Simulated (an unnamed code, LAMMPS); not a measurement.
# How settings change the result for amorphous P2O5 (63 atoms), part 2 of 3

Aim: see how far forces, energy, pressure and gap of amorphous P2O5 (63 atoms) move when the settings change, and what each change costs. A setting counts as converged where the r.m.s. difference of forces stays under 1 % of the r.m.s. force.

unnamed code; Kohn-Sham DFT, PBE, PAW (set soft_2), plane waves.

The cell: 18 P and 45 O. The quench rate of 10 K/ps is orders of magnitude faster than experiment. The network of bonds at the start is that of the classical potential that made the cell. Only the Γ point is sampled in the main run, in a cell whose shortest periodic width is 9 Å.

So far. Step 4 (Dispersion D4): Forces differ from the reference by 13 meV/Å r.m.s., 0.68 % of their size; the pressure by -2.0 GPa.

### Step 5. Support functions high

The cell is solved in localised support functions.

This step: Kohn-Sham DFT, PBE, PAW (set soft_2), localised support functions (high) (unnamed code).

The input, input.yaml:

```yaml
crystal:
  lattice:
    - [9.40114, 0.0, 0.0]
    - [0.0, 9.40114, 0.0]
    - [0.0, 0.0, 9.40114]
  atoms:
    [... the 63 atom lines of step 3 ...]
kpoints:
  mp_grid: { grid: [1, 1, 1] }
hamiltonian:
  xc: pbe
scf:
  occupations: { method: gaussian, width: 0.025 }
  eigensolver: { kind: { support_functions: { accuracy: high } } }
  max_iter: 150
output:
  forces: true
  stress: true
  populations: true
  dos:
    method: { smearing: { sigma: 0.1 } }
    de: 0.1
    projected: { site_lists: { O: [O], P: [P] } }
  eigenvalues: true
```

The run is started by

```
$ dft run input.yaml --threads 4 --pin off --max-ram 8192MiB --backend cpu --events-out ev --progress --plain --runs-dir out
```

Numbers of over 12 decimals in the logs are rounded to 6 here.

Log:

```text
Warning: scf.eigensolver.kind.support_functions: disabling space-group detection — the functions' gradient is summed over unrotated k-points, so no spatial operation reduces the k-mesh or symmetrises the density; time reversal is kept, so that k and −k are solved as one point where they differ and the mesh holds both, and exact exchange and, on two spinor components, a DFT+U term hold to it where the run has them: [...]
Warning: basis.ecutwfc = 631 eV, auto-derived: no grid that the accuracy of the support functions lays serves the files at the lower one that their records recommend; a deck with other species or settings can derive another value
settings of this run that can trade accuracy for cost: scf.eigensolver.kind.support_functions [...]
Engine: dft, x86_64-unknown-linux-gnu
Pseudopotentials: kind: paw
Pseudopotential: P, paw, valence charge 5, recommended cutoff 420 eV (normal), P.paw
Pseudopotential: O, paw, valence charge 6, recommended cutoff 420 eV (normal), O.paw
[... 5 lines on functional and potentials left out ...]
Error: memory limit exceeded: the `scf loop` phase needs 10.70 GiB against the run's memory maximum of 8.00 GiB; largest carriers: support functions 7.77 GiB, kept support functions 1.29 GiB, density mixer 0.51 GiB, unmodelled-tail allowance 0.36 GiB, ion tables 0.28 GiB; [...]
with nothing else changed it takes a maximum of at least 10.71 GiB, with nothing to spare, and 11.78 GiB leaves up to a tenth: --max-ram 11.78GiB where that set the maximum, else more of the term that did, and with no share typed, where 11.78 GiB is over 0.88 of the host's memory or its container's limit, [...]
```

Elapsed: 8.5 s, on 4 threads of AMD EPYC 7571, shared host; peak memory 0.51 GiB.

The run ended with an error.

The program's message: “Error: memory limit exceeded: the `scf loop` phase needs 10.70 GiB against the run's memory maximum of 8.00 GiB; largest carriers: support functions 7.77 GiB, kept support functions 1.29 GiB, density …”

The refusal is over memory: the job needs 10.70 GiB where 8.00 GiB were allowed.

### Step 6. Own harder PAW set (930 eV)

The potentials are swapped, which tests an error that a higher cutoff doesn't remove. Both sets freeze the same number of core electrons. Besides, the cutoff goes from 420 to 930 eV.

This step: Kohn-Sham DFT, PBE, PAW (dft set), plane waves (unnamed code).

input.yaml, the sections that differ from step 5:

```yaml
hamiltonian:
  xc: pbe
  pseudopotentials: { kind: paw, source: dft }
scf:
  occupations: { method: gaussian, width: 0.025 }
output:
  forces: true
  stress: true
  populations: true
  dos:
    method: { smearing: { sigma: 0.08 } }
    de: 0.1
    projected: { site_lists: { O: [O], P: [P] } }
  eigenvalues: true
# crystal, kpoints: as in step 5
```

Log:

```text
[...]
Crystal: 63 atoms, lattice volume = 830.886 Å³
Basis set: ecut = 930 eV, 53643 PW (Γ), exchange–correlation on 216×216×216 points (8 copies of the dense FFT grid, shifted against one another)
Bands: 243, of which v1, the nominal top of the filled ones, is band 180 counted from 1 (179 counted from 0)
Symmetry: 1 space group operations
[...]
k-points: 1
[...]
SCF iter   1: F=—  HF=-39172.287401 eV  |F-HF|=—  |Δ(HF+E_count)|=         —  Δρ=1.36e-1  dr2=1.39e2  ethr=3.10e-3  ⟨swp⟩=7.0  Hψ=1170  notcnv=0  defer=53
[...]
SCF iter  11: F=—  HF=-39129.935153 eV  |F-HF|=—  |Δ(HF+E_count)|=   6.68e-7  Δρ=1.08e-5  dr2=7.96e-7  ethr=6.33e-10  ⟨swp⟩=2.0  Hψ=337  notcnv=0  defer=58
SCF iter  12: F=-39129.935153 eV  HF=-39129.935153 eV  |F-HF|=1.76e-8  |Δ(HF+E_count)|=   8.71e-8  Δρ=3.28e-6  dr2=7.31e-8  ethr=2.78e-11  ⟨swp⟩=18.0  Hψ=2057  notcnv=0
SCF 1 converged in 12 iterations: F = -39129.935153 eV  dr2 = 7.31e-8
[...]
SCF converged after 12 iterations
Free energy (F): -39129.935153 eV
[...]
Internal energy: -39129.935153 eV  (E = F + TS)
E sigma→0 (E₀):  -39129.935153 eV
Fermi energy:    5.020845 eV
[...]
Σ components = -39129.935153   (vs F -39129.935153, Δ=0.00e0)
--- Forces (eV/Å), atoms counted from 1 ---
  atom   1  P      0.20107228     0.78619931     6.25809477
  atom   2  P     -0.59329643    -0.18440751    -5.44780364
  atom   3  P      5.50917852     2.65816855     5.98439352
  atom   4  P     -2.90017742    -0.60051805    -0.53750708
[...]
atom  63  O     -1.33510235    -0.83217315    -2.01915417
  max |Σ_I F_I| component: 8.96e-5 eV/Å
--- Stress (GPa, compression-positive) ---
        1.633719      -0.640183       0.030064
       -0.640183       3.739005       0.988682
        0.030064       0.988682       1.258939
  P = ⅓ Tr σ = 2.2106 GPa (22.106 kbar)
--- Band table (eV) ---
[...]
--- Löwdin populations: 63 sites ---
  site symbol       q [e]
     0      P      2.7623
     1      P      2.7789
     2      P      2.7568
[...]
62      O      6.6685
  spilling = 0.017745 (of n_electrons = 360.000000)
```

Run time: 58 s. Hardware: 4 threads; peak memory 2.6 GiB.

Keys that differ from the reference: hamiltonian.pseudopotentials.kind = "paw" and hamiltonian.pseudopotentials.source = "dft".

Forces differ from the reference by 10 meV/Å r.m.s., 0.52 % of their size; the pressure by -0.033 GPa and the gap by -0.0056 eV. It took 58 s and 12 cycles; the reference's time can't be set against it, since the two runs asked for unlike analyses.

### Step 7. Cutoff 500 eV

The basis is enlarged, to see how much basis error the reference still holds. It goes from 420 to 500 eV.

This step: Kohn-Sham DFT, PBE, PAW (set soft_2), plane waves (unnamed code).

input.yaml, as its differences from that of step 6:

```diff
@@ -11,3 +11,2 @@
   xc: pbe
-  pseudopotentials: { kind: paw, source: dft }
 scf:
@@ -23 +22,3 @@
   eigenvalues: true
+basis:
+  ecutwfc: "500 eV"
```

Log:

```text
[...]
Crystal: 63 atoms, lattice volume = 830.886 Å³
Basis set: ecut = 500 eV, 21079 PW (Γ), exchange–correlation on 144×144×144 points (8 copies of the dense FFT grid, shifted against one another)
Bands: 243, of which v1, the nominal top of the filled ones, is band 180 counted from 1 (179 counted from 0)
Symmetry: 1 space group operations
[...]
k-points: 1
[...]
SCF iter   1: F=—  HF=-39130.153772 eV  |F-HF|=—  |Δ(HF+E_count)|=         —  Δρ=9.60e-3  dr2=1.22e0  ethr=1.77e-3  ⟨swp⟩=7.0  Hψ=1297  notcnv=0  defer=54
[...]
SCF iter  10: F=—  HF=-39129.749533 eV  |F-HF|=—  |Δ(HF+E_count)|=   2.25e-7  Δρ=5.72e-6  dr2=2.54e-7  ethr=2.50e-10  ⟨swp⟩=3.0  Hψ=345  notcnv=0  defer=58
SCF iter  11: F=-39129.749533 eV  HF=-39129.749533 eV  |F-HF|=4.98e-9  |Δ(HF+E_count)|=   9.23e-9  Δρ=1.63e-6  dr2=2.14e-8  ethr=2.78e-11  ⟨swp⟩=22.0  Hψ=1683  notcnv=0
SCF 1 converged in 11 iterations: F = -39129.749533 eV  dr2 = 2.14e-8
[...]
SCF converged after 11 iterations
Free energy (F): -39129.749533 eV
[...]
Internal energy: -39129.749533 eV  (E = F + TS)
E sigma→0 (E₀):  -39129.749533 eV
Fermi energy:    5.047671 eV
[...]
Σ components = -39129.749533   (vs F -39129.749533, Δ=0.00e0)
--- Forces (eV/Å), atoms counted from 1 ---
  atom   1  P      0.20467308     0.77347549     6.23479026
  atom   2  P     -0.59156570    -0.18003804    -5.44334798
  atom   3  P      5.48699308     2.64932745     5.95351315
  atom   4  P     -2.89418553    -0.60883804    -0.53874120
[...]
atom  63  O     -1.32988341    -0.83033402    -2.01732497
  max |Σ_I F_I| component: 2.00e-5 eV/Å
--- Stress (GPa, compression-positive) ---
        1.681653      -0.635793       0.038007
       -0.635789       3.797662       0.992612
        0.038008       0.992611       1.321590
  P = ⅓ Tr σ = 2.2670 GPa (22.670 kbar)
--- Band table (eV) ---
[...]
--- Löwdin populations: 63 sites ---
  site symbol       q [e]
     0      P      2.7526
     1      P      2.7688
     2      P      2.7461
[...]
62      O      6.6608
  spilling = 0.018984 (of n_electrons = 360.000000)
```

Wall time 26 s (4 threads); peak memory 1.2 GiB.

Forces differ from the reference by 1.1 meV/Å r.m.s., 0.055 % of their size, well within a tolerance of 1 %; the energy by -3.7 meV/atom and the pressure by +0.024 GPa.

### Step 8. K-mesh 2×2×2

Large cells are often run on few k-points; this run checks whether the reference had enough.

input.yaml, the sections that differ from step 7:

```yaml
kpoints:
  mp_grid: { grid: [2, 2, 2] }
output:
  forces: true
  stress: true
  populations: true
  dos:
    method: { smearing: { sigma: 0.1 } }
    de: 0.1
    projected: { site_lists: { O: [O], P: [P] } }
  eigenvalues: true
# crystal, hamiltonian, scf: as in step 7
# basis: removed
```

Log:

```text
[...]
Crystal: 63 atoms, lattice volume = 830.886 Å³
Basis set: ecut = 420 eV, 16279 PW (Γ), exchange–correlation on 128×128×128 points (8 copies of the dense FFT grid, shifted against one another)
Bands: 243, of which v1, the nominal top of the filled ones, is band 180 counted from 1 (179 counted from 0)
Symmetry: 1 space group operations
[...]
k-points: 8
[...]
SCF iter   1: F=—  HF=-39130.030240 eV  |F-HF|=—  |Δ(HF+E_count)|=         —  Δρ=9.54e-3  dr2=1.22e0  ethr=1.77e-3  ⟨swp⟩=7.0  Hψ=10382  notcnv=0  defer=421
[...]
SCF iter  10: F=—  HF=-39129.622182 eV  |F-HF|=—  |Δ(HF+E_count)|=   7.64e-8  Δρ=4.70e-6  dr2=1.65e-7  ethr=2.26e-10  ⟨swp⟩=3.0  Hψ=2758  notcnv=0  defer=461
SCF iter  11: F=-39129.622182 eV  HF=-39129.622182 eV  |F-HF|=2.40e-10  |Δ(HF+E_count)|=  5.60e-10  Δρ=1.38e-6  dr2=1.62e-8  ethr=2.78e-11  ⟨swp⟩=18.9  Hψ=12816  notcnv=0
SCF 1 converged in 11 iterations: F = -39129.622182 eV  dr2 = 1.62e-8
[...]
SCF converged after 11 iterations
Free energy (F): -39129.622182 eV
[...]
Internal energy: -39129.622182 eV  (E = F + TS)
E sigma→0 (E₀):  -39129.622182 eV
Fermi energy:    5.065643 eV
[...]
Σ components = -39129.622182   (vs F -39129.622182, Δ=0.00e0)
--- Forces (eV/Å), atoms counted from 1 ---
  atom   1  P      0.20039338     0.76118467     6.20932673
  atom   2  P     -0.62304706    -0.21504361    -5.42306973
  atom   3  P      5.49471994     2.64712245     5.98695740
  atom   4  P     -2.87704700    -0.62993167    -0.53090537
[...]
atom  63  O     -1.34989497    -0.80955415    -2.02669242
  max |Σ_I F_I| component: 1.24e-5 eV/Å
--- Stress (GPa, compression-positive) ---
        1.648255      -0.654043       0.055076
       -0.654039       3.751371       0.997817
        0.055077       0.997816       1.246963
  P = ⅓ Tr σ = 2.2155 GPa (22.155 kbar)
--- Band table (eV; the first three rows and the last of 8) ---
[...]
--- Löwdin populations: 63 sites ---
  site symbol       q [e]
     0      P      2.7521
     1      P      2.7687
     2      P      2.7448
[...]
62      O      6.6607
  spilling = 0.018933 (of n_electrons = 360.000000)
```

It took 2.2 min on 4 threads; peak memory 4.1 GiB; 8.6 min of CPU time.

Forces differ from the reference by 23 meV/Å r.m.s., 1.1 % of their size, over a tolerance of 1 %; the energy by -1.7 meV/atom, the pressure by -0.028 GPa and the gap by -0.053 eV. It took 2.2 min and 11 cycles; the reference's time can't be set against it, since the two runs asked for unlike analyses. This is the tighter run, so the reference isn't converged in this setting (nor is this run shown to be).

### Step 9. Accuracy high

The program's preset is set to high. The cutoff stays at 420 eV, so this doesn't test the plane-wave basis.

input.yaml, the sections that differ from step 8:

```yaml
kpoints:
  mp_grid: { grid: [1, 1, 1] }
output:
  forces: true
  stress: true
  populations: intrinsic
  dos:
    method: { smearing: { sigma: 0.08 } }
    de: 0.1
    projected: { site_lists: { O: [O], P: [P] } }
  eigenvalues: true
accuracy: high
# crystal, hamiltonian, scf: as in step 8
```

Log:

```text
[...]
Crystal: 63 atoms, lattice volume = 830.886 Å³
Basis set: ecut = 420 eV, 16279 PW (Γ), exchange–correlation on 144×144×144 points (8 copies of the dense FFT grid, shifted against one another)
Bands: 243, of which v1, the nominal top of the filled ones, is band 180 counted from 1 (179 counted from 0)
Symmetry: 1 space group operations
[...]
k-points: 1
[...]
SCF iter   1: F=—  HF=-39129.920295 eV  |F-HF|=—  |Δ(HF+E_count)|=         —  Δρ=9.55e-3  dr2=1.22e0  ethr=1.77e-3  ⟨swp⟩=7.0  Hψ=1297  notcnv=0  defer=55
[...]
SCF iter  13: F=—  HF=-39129.518167 eV  |F-HF|=—  |Δ(HF+E_count)|=  8.73e-11  Δρ=3.74e-7  dr2=1.03e-9  ethr=1.45e-12  ⟨swp⟩=3.0  Hψ=344  notcnv=0
SCF iter  14: F=-39129.518167 eV  HF=-39129.518167 eV  |F-HF|=2.18e-11  |Δ(HF+E_count)|=  1.02e-10  Δρ=1.24e-7  dr2=1.28e-10  ethr=1.00e-12  ⟨swp⟩=6.0  Hψ=939  notcnv=0
SCF 1 converged in 14 iterations: F = -39129.518167 eV  dr2 = 1.28e-10
[...]
SCF converged after 14 iterations
Free energy (F): -39129.518167 eV
[...]
Internal energy: -39129.518167 eV  (E = F + TS)
E sigma→0 (E₀):  -39129.518167 eV
Fermi energy:    5.046748 eV
[...]
Σ components = -39129.518167   (vs F -39129.518167, Δ=0.00e0)
--- Forces (eV/Å), atoms counted from 1 ---
  atom   1  P      0.20464063     0.77411464     6.23501526
  atom   2  P     -0.59102211    -0.18016314    -5.44316567
  atom   3  P      5.48750337     2.64960277     5.95316045
  atom   4  P     -2.89457014    -0.60896621    -0.53870515
[...]
atom  63  O     -1.32942216    -0.82974484    -2.01605261
  max |Σ_I F_I| component: 3.84e-6 eV/Å
--- Stress (GPa, compression-positive) ---
        1.656255      -0.634957       0.037702
       -0.634953       3.775410       0.993460
        0.037703       0.993459       1.297762
  P = ⅓ Tr σ = 2.2431 GPa (22.431 kbar)
--- Band table (eV) ---
[...]
--- intrinsic populations: 63 sites ---
  site symbol       q [e]
     0      P      2.7885
     1      P      2.8021
     2      P      2.7828
[...]
62      O      6.8016
  spilling = 0.000000 (of n_electrons = 360.000000)
```

The job ended after 22 s (4 threads; peak memory 1 GiB; 81 s of CPU time).

Forces differ from the reference by 0.011 meV/Å r.m.s., 5.0e-4 % of their size, well within a tolerance of 1 %.

### Step 10. Another setting: scf.lower_state_search = "off"

Changed here: scf.lower_state_search = "off".

input.yaml, the sections that differ from step 9:

```yaml
scf:
  occupations: { method: gaussian, width: 0.025 }
  lower_state_search: "off"
output:
  forces: true
  stress: true
  populations: intrinsic
  dos:
    method: { smearing: { sigma: 0.15 } }
    de: 0.1
    projected: { site_lists: { O: [O], P: [P] } }
  eigenvalues: true
# crystal, kpoints, hamiltonian: as in step 9
# accuracy: removed
```

Log:

```text
[...]
Crystal: 63 atoms, lattice volume = 830.886 Å³
Basis set: ecut = 420 eV, 16279 PW (Γ), exchange–correlation on 128×128×128 points (8 copies of the dense FFT grid, shifted against one another)
Bands: 243, of which v1, the nominal top of the filled ones, is band 180 counted from 1 (179 counted from 0)
Symmetry: 1 space group operations
[...]
k-points: 1
[...]
SCF iter   1: F=—  HF=-39129.920425 eV  |F-HF|=—  |Δ(HF+E_count)|=         —  Δρ=9.55e-3  dr2=1.22e0  ethr=1.77e-3  ⟨swp⟩=7.0  Hψ=1297  notcnv=0  defer=55
[...]
SCF iter  10: F=—  HF=-39129.518167 eV  |F-HF|=—  |Δ(HF+E_count)|=   2.13e-7  Δρ=5.52e-6  dr2=2.39e-7  ethr=2.67e-10  ⟨swp⟩=3.0  Hψ=388  notcnv=0  defer=58
SCF iter  11: F=-39129.518167 eV  HF=-39129.518167 eV  |F-HF|=4.55e-9  |Δ(HF+E_count)|=   5.57e-9  Δρ=1.64e-6  dr2=2.14e-8  ethr=2.78e-11  ⟨swp⟩=20.0  Hψ=1651  notcnv=0
SCF 1 converged in 11 iterations: F = -39129.518167 eV  dr2 = 2.14e-8
[...]
SCF converged after 11 iterations
Free energy (F): -39129.518167 eV
[...]
Internal energy: -39129.518167 eV  (E = F + TS)
E sigma→0 (E₀):  -39129.518167 eV
Fermi energy:    5.046766 eV
[...]
Σ components = -39129.518167   (vs F -39129.518167, Δ=0.00e0)
--- Forces (eV/Å), atoms counted from 1 ---
  atom   1  P      0.20464409     0.77412072     6.23502273
  atom   2  P     -0.59102671    -0.18018075    -5.44315452
  atom   3  P      5.48750048     2.64959332     5.95315635
  atom   4  P     -2.89455843    -0.60898303    -0.53871944
[...]
atom  63  O     -1.32940805    -0.82974578    -2.01606435
  max |Σ_I F_I| component: 1.12e-5 eV/Å
--- Stress (GPa, compression-positive) ---
        1.656252      -0.634960       0.037690
       -0.634956       3.775391       0.993461
        0.037691       0.993460       1.297748
  P = ⅓ Tr σ = 2.2431 GPa (22.431 kbar)
--- Band table (eV) ---
[...]
--- intrinsic populations: 63 sites ---
  site symbol       q [e]
     0      P      2.7885
     1      P      2.8021
     2      P      2.7828
[...]
62      O      6.8016
  spilling = 0.000000 (of n_electrons = 360.000000)
```

Run time: 18 s. Hardware: 4 threads; peak memory 0.96 GiB.

Forces differ from the reference by 0 meV/Å r.m.s., 0 % of their size. The change had no effect here: energy, forces and cycles are those of the reference.

Runs without a result: support functions high (refused).

### Step 11. What each setting buys

Differences are against the plane-wave reference (Kohn-Sham DFT, PBE, PAW (set soft_2), plane waves), whose r.m.s. force component is 1.97 eV/Å. Energies are set beside the reference only for runs with its functional, potentials and electron count. The program adds a Pulay correction for the finite basis to its stress, so pressure follows the cutoff otherwise than in a code without one. Times are for 4 threads of AMD EPYC 7571, shared host. The reference's time includes ELF and grids, which some other runs skip.

```
                           run  Δ force, r.m.s. (meV/Å)  share of r.m.s. force (%)  Δ energy (meV/atom)  Δ pressure (GPa)  Δ gap (eV)  cycles     time  host memory (GiB)
                     reference                        -                          -                    -                 -           -      11     21 s               0.95
                 dispersion D4                     13.4                      0.681                    -             -2.01           0      11     20 s               0.95
   own harder PAW set (930 eV)                     10.2                      0.518                    -           -0.0326     -0.0056      12     58 s                2.6
                 cutoff 500 eV                     1.08                     0.0547                -3.67            0.0238      8.0e-4      11     26 s                1.2
                  k-mesh 2×2×2                     22.6                       1.15                -1.65           -0.0276     -0.0535      11  2.2 min                4.1
                 accuracy high                    0.011                     5.0e-4                    0                 0      1.0e-4      14     22 s                1.0
scf.lower_state_search = "off"                        0                          0                    0                 0           0      11     18 s               0.96
```

[end of part 2 of 3]

[Logs are printed without paths, hosts, clocks, repeated set-up lines and the standing remarks that a program may print on its own settings, such as how far it seeks lower states.]

[Hosts, paths, dates, database ids (printed as entryN), source tags and the programs' standing remarks are cut or masked in the printed files.]
